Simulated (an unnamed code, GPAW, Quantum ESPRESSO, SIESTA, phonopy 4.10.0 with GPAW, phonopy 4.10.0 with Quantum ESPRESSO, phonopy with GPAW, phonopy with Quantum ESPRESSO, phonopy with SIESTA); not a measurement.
## CaSc3 (Pm-3m): modes at Γ in several programs

Wanted: relaxed cell and Γ modes of CaSc3 (Pm-3m), from more than one program.

Main program and level: Quantum ESPRESSO 7.5; DFT LDA, plane waves, GBRV ultrasoft pseudopotentials (first level).

This is a report of a sequence of runs, with most program output left out.

The structure was built from a prototype and need not be the compound's stable phase.

## Step 1: The starting structure

Symmetry: Pm-3m, No. 221, cubic system. The conventional cell has a = 4.825 Å, b = 4.825 Å, c = 4.825 Å, α = 90.00°, β = 90.00°, γ = 90.00°. Nearest to Ca lie 12 Sc at 3.41 Å. Sc has 4 Ca at 3.41 Å and 8 Sc at 3.41 Å nearest. Farther neighbours are not listed.

## Step 2: A probe with smearing

A cheap run with smearing and empty bands tells whether the crystal has a gap, which sets the smearing width and the k meshes later on.

This step: DFT LDA, scalar-relativistic, plane waves, PAW; PAW set soft_1 (unnamed code).

The input, input.yaml:

```yaml
crystal:
  lattice:
    - [4.82487091, 0.0, 0.0]
    - [0.0, 4.82487091, 0.0]
    - [0.0, 0.0, 4.82487091]
  atoms:
    - { symbol: Ca, position: [0.0, 0.0, 0.0] }
    - { symbol: Sc, position: [0.0, 0.5, 0.5] }
    - { symbol: Sc, position: [0.5, 0.0, 0.5] }
    - { symbol: Sc, position: [0.5, 0.5, 0.0] }
kpoints:
  mp_grid: { grid: [4, 4, 4] }
hamiltonian:
  xc: lda
  pseudopotentials: { kind: paw, paw: { folder: soft_1 }, xc_functional: pbe }
scf:
  occupations: { method: gaussian, width: 0.1 }
output:
  forces: true
  stress: true
  eigenvalues: true
```

On the command line:

```
$ dft run input.yaml --threads 4 --pin off --max-ram 9216MiB --backend cpu --events-out ev --progress --plain --runs-dir out
```

It took 0.62 s on 4 threads of Arm Neoverse V2, shared host; peak memory 0.36 GiB; 2 s of CPU time.

Worked out from the results:

```
pressure          : -4.151 GPa
volume per atom   : 28.08 Å³
gap on the k-mesh : 0 eV
```

No gap opens on this mesh, so smearing is kept; the start stands at -4.2 GPa.

## Step 3: The level's own cell, Quantum ESPRESSO LDA

A level has its own equilibrium cell, which is sought here; levels that aren't relaxed below take the first one's cell. Plane waves with GBRV ultrasoft potentials: the basis doesn't move with the atoms and converges with the cutoff.

This step: DFT LDA, plane waves, GBRV ultrasoft pseudopotentials (Quantum ESPRESSO 7.5).

The input, relax.py:

```python
import os
import numpy as np
from ase.io import read, write
from ase.calculators.espresso import Espresso, EspressoProfile
from ase.constraints import FixSymmetry
from ase.optimize import BFGS
from ase.filters import FrechetCellFilter

def calculator(label):
    return Espresso(profile=EspressoProfile(command='mpirun -n 4 pw.x -nk 4', pseudo_dir=os.path.abspath('pseudo')), directory=label,
                    pseudopotentials={'Ca': 'Ca.upf', 'Sc': 'Sc.upf'}, kpts=(10, 10, 10),
                    input_data=dict(ecutwfc=54.0, ecutrho=324.0, occupations='smearing', smearing='fd', degauss=0.00735, conv_thr=1e-10,
                                    mixing_beta=0.7, electron_maxstep=200, tprnfor=True, tstress=True, disk_io='none'))

atoms = read('POSCAR')
atoms.set_constraint(FixSymmetry(atoms, symprec=1e-3))
atoms.calc = calculator('relax')
opt = BFGS(FrechetCellFilter(atoms), trajectory='relax.traj')
if not opt.run(fmax=0.002, steps=80):
    raise RuntimeError('relaxation not converged')
print('cell', atoms.cell.cellpar().round(4), 'volume per atom', round(atoms.get_volume() / len(atoms), 4))
```

The input, POSCAR:

```
Ca Sc
 1.0000000000000000
     4.8248709099999996    0.0000000000000000    0.0000000000000000
     0.0000000000000000    4.8248709099999996    0.0000000000000000
     0.0000000000000000    0.0000000000000000    4.8248709099999996
 Ca  Sc 
   1   3
Direct
  0.0000000000000000  0.0000000000000000  0.0000000000000000
  0.0000000000000000  0.5000000000000000  0.5000000000000000
  0.5000000000000000  0.0000000000000000  0.5000000000000000
  0.5000000000000000  0.5000000000000000  0.0000000000000000
```

On the command line:

```
$ python relax.py
```

Relaxation path:

| step | energy less that of the first step (eV) | volume (Å³) |
| --- | --- | --- |
| 1 | 0.0000 | 112.32 |
| 2 | -0.0201 | 111.48 |
| 3 | -0.1548 | 99.82 |
| 4 | -0.1558 | 100.65 |
| 5 | -0.1558 | 100.60 |

```csv
"conventional cell, symmetrised",before,after,change
a (Å),4.825,4.651,-3.6 %
b (Å),4.825,4.651,-3.6 %
c (Å),4.825,4.651,-3.6 %
volume (Å³/atom),28.08,25.15,-10.4 %
```

Final coordinates:

```
CELL_PARAMETERS angstrom
4.65081 0.00000 0.00000
0.00000 4.65081 0.00000
0.00000 0.00000 4.65081
ATOMIC_POSITIONS crystal
Ca 0.00000 0.00000 0.00000
Sc 0.00000 0.50000 0.50000
Sc 0.50000 0.00000 0.50000
Sc 0.50000 0.50000 0.00000
```

Numbers from this step:

```yaml
volume_per_atom: 25.15 Å³
```

The cutoff is raised for this step, since the stress converges more slowly than the forces and a low one would shrink the cell.

## Step 4: Displaced cells, Quantum ESPRESSO LDA (own cell)

At the zone centre all cells move alike, so single atoms of the unit cell are moved, by 0.03 Å along the few directions that symmetry leaves unlike.

The input, forces.py:

```python
import os
import numpy as np
from ase.io import read, write
from ase.calculators.espresso import Espresso, EspressoProfile
from glob import glob

def calculator(label):
    return Espresso(profile=EspressoProfile(command='mpirun -n 4 pw.x -nk 4', pseudo_dir=os.path.abspath('pseudo')), directory=label,
                    pseudopotentials={'Ca': 'Ca.upf', 'Sc': 'Sc.upf'}, kpts=(10, 10, 10),
                    input_data=dict(ecutwfc=40.0, ecutrho=240.0, occupations='smearing', smearing='fd', degauss=0.00735, conv_thr=1e-10,
                                    mixing_beta=0.7, electron_maxstep=200, tprnfor=True, tstress=False, disk_io='none'))

forces = []
for name in sorted(glob('POSCAR-*')):
    atoms = read(name, format='vasp')
    atoms.calc = calculator(name.replace('POSCAR', 'disp'))
    forces.append(atoms.get_forces())
    print(name, 'energy', round(atoms.get_potential_energy(), 6), 'eV  largest force', round(float(abs(forces[-1]).max()), 5), 'eV/A', flush=True)
np.save('forces.npy', np.array(forces))
```

The input, POSCAR:

```
Ca Sc
 1.0000000000000000
     4.6508074999999982    0.0000000000000000    0.0000000000000000
     0.0000000000000000    4.6508074999999982    0.0000000000000000
     0.0000000000000000    0.0000000000000000    4.6508074999999982
 Ca  Sc 
   1   3
Direct
  0.0000000000000000  0.0000000000000000  0.0000000000000000
  0.0000000000000000  0.5000000000000000  0.5000000000000000
  0.5000000000000000  0.0000000000000000  0.5000000000000000
  0.5000000000000000  0.5000000000000000  0.0000000000000000
```

The input, displace.py:

```python
import phonopy
from phonopy.interface.calculator import read_crystal_structure, write_supercells_with_displacements

cell, info = read_crystal_structure('POSCAR', interface_mode='vasp')
ph = phonopy.Phonopy(cell, supercell_matrix=[1, 1, 1], primitive_matrix='P')
ph.generate_displacements(distance=0.03)
write_supercells_with_displacements('vasp', ph.supercell, ph.supercells_with_displacements)
ph.save('phonopy_disp.yaml')
print(len(ph.supercells_with_displacements), 'displaced supercells of', len(ph.supercell), 'atoms')
```

On the command line:

```
$ python displace.py
$ python forces.py
```

The largest force components lie between 0.100 and 0.15 eV/Å. The forces are taken at 40 Ry, well under the cutoff of the relaxation, so they carry a larger basis error.

## Step 5: Force constants by phonopy, Quantum ESPRESSO LDA (own cell)

Forces over shifts give the constants, symmetry fills in the rest, and the drift of the forces is removed so that the acoustic modes vanish at Γ.

The input, phonons.py:

```python
import numpy as np
import phonopy

ph = phonopy.load('phonopy_disp.yaml', produce_fc=False, is_nac=False)
f = np.load('forces.npy')
ph.forces = f - f.mean(axis=1, keepdims=True)
ph.produce_force_constants()
ph.symmetrize_force_constants()
ph.run_qpoints([[0, 0, 0]])
print('THz', np.round(ph.qpoints.frequencies[0], 3))
ph.set_irreps([0, 0, 0], degeneracy_tolerance=0.05)
ph.show_irreps()
```

On the command line:

```
$ python phonons.py
```

Numbers from this step:

```
highest optical zone-centre mode (no LO-TO term) : 220.4 cm⁻¹
lowest optical zone-centre mode                  : 167.2 cm⁻¹
```

No LO-TO term; unit eigenvectors of the mass-weighted matrix. The modes at Γ (shares of kinetic energy by element, %):

```csv
mode,frequency (cm⁻¹),symmetry,Ca %,Sc %
1,0.0,T1u,23,77
2,0.0,T1u,23,77
3,0.0,T1u,23,77
4,167.2,T1u,21,79
5,167.2,T1u,21,79
6,167.2,T1u,21,79
7,187.1,T2u,0,100
8,187.1,T2u,0,100
9,187.1,T2u,0,100
10,220.4,T1u,56,44
11,220.4,T1u,56,44
12,220.4,T1u,56,44
```

Displacements in mode 5 (167.2 cm⁻¹), the largest set to 1:
```
Ca1  0.00 -0.33 -0.58
Sc2  0.00 -0.14 -0.24
Sc3  0.00  0.56 -0.24
Sc4  0.00 -0.14  1.00
```

Displacements in mode 12 (220.4 cm⁻¹), the largest set to 1:
```
Ca1  0.03 -0.35  1.00
Sc2  0.01  0.20 -0.57
Sc3 -0.02 -0.08 -0.57
Sc4 -0.02  0.20  0.24
```

The lowest optical mode at Γ lies at 167 cm⁻¹.

## Step 6: The level's own cell, GPAW LDA

A level has its own equilibrium cell, which is sought here; levels that aren't relaxed below take the first one's cell. Plane waves don't move with the atoms and converge with the cutoff; the PAW setups add fixed atomic parts.

This step: DFT LDA, scalar-relativistic, plane waves, GPAW PAW setups (GPAW 26.7.0).

The input, relax.py:

```python
import os
import numpy as np
from ase.io import read, write
from gpaw import GPAW, PW, FermiDirac
from ase.constraints import FixSymmetry
from ase.optimize import BFGS
from ase.filters import FrechetCellFilter

def calculator(label):
    return GPAW(mode=PW(650), xc='LDA', kpts={'size': (10, 10, 10), 'gamma': True}, occupations=FermiDirac(0.1),
                convergence={'forces': 1e-4, 'density': 1e-7}, maxiter=200, txt=label + '.txt')

atoms = read('POSCAR')
atoms.set_constraint(FixSymmetry(atoms, symprec=1e-3))
atoms.calc = calculator('relax')
opt = BFGS(FrechetCellFilter(atoms), trajectory='relax.traj')
if not opt.run(fmax=0.002, steps=80):
    raise RuntimeError('relaxation not converged')
print('cell', atoms.cell.cellpar().round(4), 'volume per atom', round(atoms.get_volume() / len(atoms), 4))
```

POSCAR is that of step 4.

On the command line:

```
$ mpirun -n 4 gpaw python relax.py
```

Step by step:

| step | energy less that of the first step (eV) | volume (Å³) |
| --- | --- | --- |
| 1 | 0.0000 | 100.60 |
| 2 | -0.0001 | 100.63 |
| 3 | -0.0004 | 101.09 |

| conventional cell, symmetrised | before | after | change |
| --- | --- | --- | --- |
| a (Å) | 4.651 | 4.658 | +0.2 % |
| b (Å) | 4.651 | 4.658 | +0.2 % |
| c (Å) | 4.651 | 4.658 | +0.2 % |
| volume (Å³/atom) | 25.15 | 25.27 | +0.5 % |

The relaxed structure:

```
CELL_PARAMETERS angstrom
4.65844 0.00000 0.00000
0.00000 4.65844 0.00000
0.00000 0.00000 4.65844
ATOMIC_POSITIONS crystal
Ca 0.00000 0.00000 0.00000
Sc 0.00000 0.50000 0.50000
Sc 0.50000 0.00000 0.50000
Sc 0.50000 0.50000 0.00000
```

Worked out from the results:

```yaml
volume_per_atom: 25.27 Å³
```

Its volume is 0.5 % above that of the first level. The cutoff is raised for this step, since the stress converges more slowly than the forces and a low one would shrink the cell.

## Step 7: Forces on displaced atoms, GPAW LDA (own cell)

The input, forces.py:

```python
import os
import numpy as np
from ase.io import read, write
from gpaw import GPAW, PW, FermiDirac
from glob import glob
from ase.parallel import parprint, world

def calculator(label):
    return GPAW(mode=PW(500), xc='LDA', kpts={'size': (10, 10, 10), 'gamma': True}, occupations=FermiDirac(0.1),
                convergence={'forces': 1e-4, 'density': 1e-7}, maxiter=200, txt=label + '.txt')

forces = []
for name in sorted(glob('POSCAR-*')):
    atoms = read(name, format='vasp')
    atoms.calc = calculator(name.replace('POSCAR', 'disp'))
    forces.append(atoms.get_forces())
    parprint(name, 'energy', round(atoms.get_potential_energy(), 6), 'eV  largest force', round(float(abs(forces[-1]).max()), 5), 'eV/A', flush=True)
if world.rank == 0:
    np.save('forces.npy', np.array(forces))
```

The input, POSCAR:

```
Ca Sc
 1.0000000000000000
     4.6584418999999970    0.0000000000000000    0.0000000000000000
     0.0000000000000000    4.6584418999999970    0.0000000000000000
     0.0000000000000000    0.0000000000000000    4.6584418999999970
 Ca  Sc 
   1   3
Direct
  0.0000000000000000  0.0000000000000000  0.0000000000000000
  0.0000000000000000  0.5000000000000000  0.5000000000000000
  0.5000000000000000  0.0000000000000000  0.5000000000000000
  0.5000000000000000  0.5000000000000000  0.0000000000000000
```

displace.py is that of step 4.

On the command line:

```
$ python displace.py
$ mpirun -n 4 gpaw python forces.py
```

Numbers from this step:

```
net force left over, by displaced cell : 0, 0 eV/Å
```

The largest force components lie between 0.099 and 0.15 eV/Å.

## Step 8: Force constants by phonopy, GPAW LDA (own cell)

phonons.py is that of step 5.

On the command line:

```
$ python phonons.py
```

Numbers from this step:

```yaml
highest_optical_zone_centre_mode_no_lo_to_term: 220.2 cm⁻¹
lowest_optical_zone_centre_mode: 165.9 cm⁻¹
```

No LO-TO term; unit eigenvectors of the mass-weighted matrix. The modes at Γ (shares of kinetic energy by element, %):

```
mode  frequency (cm⁻¹)  symmetry  Ca %  Sc %
   1               0.0       T1u    23    77
   2               0.0       T1u    23    77
   3               0.0       T1u    23    77
   4             165.9       T1u    20    80
   5             165.9       T1u    20    80
   6             165.9       T1u    20    80
   7             186.9       T2u     0   100
   8             186.9       T2u     0   100
   9             186.9       T2u     0   100
  10             220.2       T1u    57    43
  11             220.2       T1u    57    43
  12             220.2       T1u    57    43
```

The highest optical mode goes from 220.4 cm⁻¹ in the first level to 220.2 cm⁻¹, in a cell 0.5 % larger.

## Step 9: Side by side: Quantum ESPRESSO LDA GBRV ultrasoft 40 (own cell) and GPAW LDA 500 (own cell)

Modes are matched by rank at each shared wavevector, so modes of unlike symmetry can be paired where their order differs.

Worked out from the results:

```
root-mean-square difference : 0.78 cm⁻¹
largest difference          : 1.32 cm⁻¹
```

Mode numbers are those of the first run; the acoustic modes at Γ are left out. Frequencies side by side, by row:

```
q (reciprocal lattice)  mode  Quantum ESPRESSO LDA GBRV ultrasoft 40 (own cell) (cm⁻¹)  GPAW LDA 500 (own cell) (cm⁻¹)
                 0 0 0     4                                                     167.2                           165.9
                 0 0 0     5                                                     167.2                           165.9
                 0 0 0     6                                                     167.2                           165.9
                 0 0 0     7                                                     187.1                           186.9
                 0 0 0     8                                                     187.1                           186.9
                 0 0 0     9                                                     187.1                           186.9
                 0 0 0    10                                                     220.4                           220.2
                 0 0 0    11                                                     220.4                           220.2
                 0 0 0    12                                                     220.4                           220.2
```

The largest difference on the solved modes is 1.32 cm⁻¹, 0.60 % of the first level's highest frequency.

## Step 10: Displaced cells, GPAW LDA dzp

Atomic orbitals (dzp) on a grid make a smaller and less complete basis than plane waves.

This step: DFT LDA, scalar-relativistic, numerical atomic orbitals (dzp), GPAW PAW setups (GPAW 26.7.0).

Edit forces.py of step 7 so:

```diff
@@ -3,3 +3,3 @@
 from ase.io import read, write
-from gpaw import GPAW, PW, FermiDirac
+from gpaw import GPAW, FermiDirac
 from glob import glob
@@ -8,4 +8,4 @@
 def calculator(label):
-    return GPAW(mode=PW(500), xc='LDA', kpts={'size': (10, 10, 10), 'gamma': True}, occupations=FermiDirac(0.1),
-                convergence={'forces': 1e-4, 'density': 1e-7}, maxiter=200, txt=label + '.txt')
+    return GPAW(mode='lcao', basis='dzp', h=0.14, xc='LDA', kpts={'size': (10, 10, 10), 'gamma': True},
+                occupations=FermiDirac(0.1), convergence={'density': 1e-7}, maxiter=200, txt=label + '.txt')
```

The input, POSCAR:

```
Ca Sc
 1.0000000000000000
     4.6508074999999982    0.0000000000000000    0.0000000000000000
     0.0000000000000000    4.6508074999999982    0.0000000000000000
     0.0000000000000000    0.0000000000000000    4.6508074999999982
 Ca  Sc 
   1   3
Direct
  0.0000000000000000  0.0000000000000000  0.0000000000000000
  0.0000000000000000  0.5000000000000000  0.5000000000000000
  0.5000000000000000  0.0000000000000000  0.5000000000000000
  0.5000000000000000  0.5000000000000000  0.0000000000000000
```

displace.py is that of step 7.

On the command line:

```
$ python displace.py
$ mpirun -n 4 gpaw python forces.py
```

The run was cut off at its time limit.

The time allotted to this level ran out, so this level gives no phonons.

(Part 1 of 2 ends here.)

[Host names and launcher messages were left out of these logs when they were recorded.]

[Logs are printed without paths, hosts, clocks, repeated set-up lines and the standing remarks that a program may print on its own settings, such as how far it seeks lower states.]

[Hosts, paths, dates, database ids (printed as entryN), source tags and the programs' standing remarks are cut or masked in the printed files.]
